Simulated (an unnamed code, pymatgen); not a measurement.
## NaMnBr₃: calculated diffraction lines

Space group Pm-3m (no. 221), a = 5.2217 Å.

```csv
site,atom,x,y,z
3c,Br,0,1/2,1/2
1b,Mn,1/2,1/2,1/2
1a,Na,0,0,0
```

A made-up structure: cell and coordinates come from a PBEsol relaxation of a made-up starting structure.

Give the powder pattern for Co Kα (mean) X-rays, λ = 1.79026 Å, 2θ from 5° to 130° (lines of intensity 1 or more; no thermal factor).

| 2θ (°) | d (Å) | I | hkl |
| --- | --- | --- | --- |
| 19.741 | 5.2217 | 74.9 | 100 |
| 34.545 | 3.0147 | 86.3 | 111 |
| 40.101 | 2.6108 | 100.0 | 200 |
| 45.079 | 2.3352 | 34.5 | 210 |
| 58.007 | 1.8461 | 67.1 | 220 |
| 61.898 | 1.7406 | 16.6 | 221, 300 |
| 69.299 | 1.5744 | 35.1 | 311 |
| 72.860 | 1.5074 | 22.8 | 222 |
| 76.353 | 1.4482 | 7.3 | 320 |
| 86.582 | 1.3054 | 11.2 | 400 |
| 89.952 | 1.2664 | 10.3 | 410, 322 |
| 96.702 | 1.1979 | 17.5 | 331 |
| 100.106 | 1.1676 | 36.7 | 420 |
| 103.547 | 1.1395 | 8.9 | 421 |
| 114.241 | 1.0659 | 36.4 | 422 |
| 117.992 | 1.0443 | 5.9 | 430, 500 |
| 125.937 | 1.0049 | 25.9 | 511, 333 |

The strongest lines are 200 at 40.10°, 111 at 34.55° and 100 at 19.74°. These are simulated lines (pymatgen; kinematic powder X-ray diffraction, neutral independent atoms without anomalous dispersion, Lorentz-polarisation factor of an unpolarised beam without monochromator).

Intensity goes as |F|² × multiplicity × Lorentz-polarisation factor, with F = Σ f exp(−B s²) × Σ exp 2πi(hx + ky + lz) over the elements, s = sin θ/λ (f in electrons):

| hkl | s (Å⁻¹) | Br: f·T × phase sum | Mn: f·T × phase sum | Na: f·T × phase sum | abs F | m | LP | I |
| --- | --- | --- | --- | --- | --- | --- | --- | --- |
| 200 | 0.192 | 28.14 × (3.00) | 19.32 × (1.00) | 8.44 × (1.00) | 112.2 | 6 | 14.4 | 100.0 |
| 331 | 0.417 | 20.38 × (3.00) | 12.69 × (-1.00) | 5.28 × (1.00) | 53.7 | 24 | 2.7 | 17.5 |
| 422 | 0.469 | 19.09 × (3.00) | 11.54 × (1.00) | 4.60 × (1.00) | 73.4 | 24 | 3.1 | 36.4 |

For 200, |F| is 100 % of what all atoms in phase would give; for 331 it is 68 %.

Predict the lines for neutrons of λ = 1 Å, 2° to 50° (lines of intensity 2 or more), with no thermal factor.

```
2θ (°)   d (Å)      I       hkl
15.566  3.6923   13.8       110
19.093  3.0147  100.0       111
22.082  2.6108   30.2       200
27.130  2.1317    9.4       211
31.428  1.8461   30.8       220
35.252  1.6512    5.8       310
37.034  1.5744   85.1       311
38.745  1.5074   14.0       222
41.989  1.3956    8.4       321
45.042  1.3054    8.0       400
47.939  1.2308    5.0  411, 330
49.339  1.1979   51.4       331
```

The strongest lines are 111 at 19.09°, 311 at 37.03° and 331 at 49.34°. Calculated with pymatgen: kinematic powder neutron diffraction, constant wavelength, bound coherent scattering lengths of natural elements, Lorentz factor 1/(sin² θ cos θ), nuclear scattering alone.

Scattering powers: Br Z = 35, b = 6.795 fm, Mn Z = 25, b = -3.73 fm and Na Z = 11, b = 3.63 fm. Mn scatters neutrons with a negative length.

What the underlying runs cost (NaMnBr3), all on 4 threads of Arm Neoverse V2, shared host:

| program | run | level | atoms | k-mesh | cutoff | wall time |
| --- | --- | --- | --- | --- | --- | --- |
| pymatgen | X-ray powder pattern | – | – | – | – | 1.2 s |
| pymatgen | neutron powder pattern | – | – | – | – | 1.2 s |
| unnamed code | cell relaxation | PBEsol, spin-polarised | 5 | 5×5×5 | 420 eV | 7.7 s |

[Logs are printed without paths, hosts, clocks, repeated set-up lines and the standing remarks that a program may print on its own settings, such as how far it seeks lower states.]

[A formula made up here can match a known compound.]
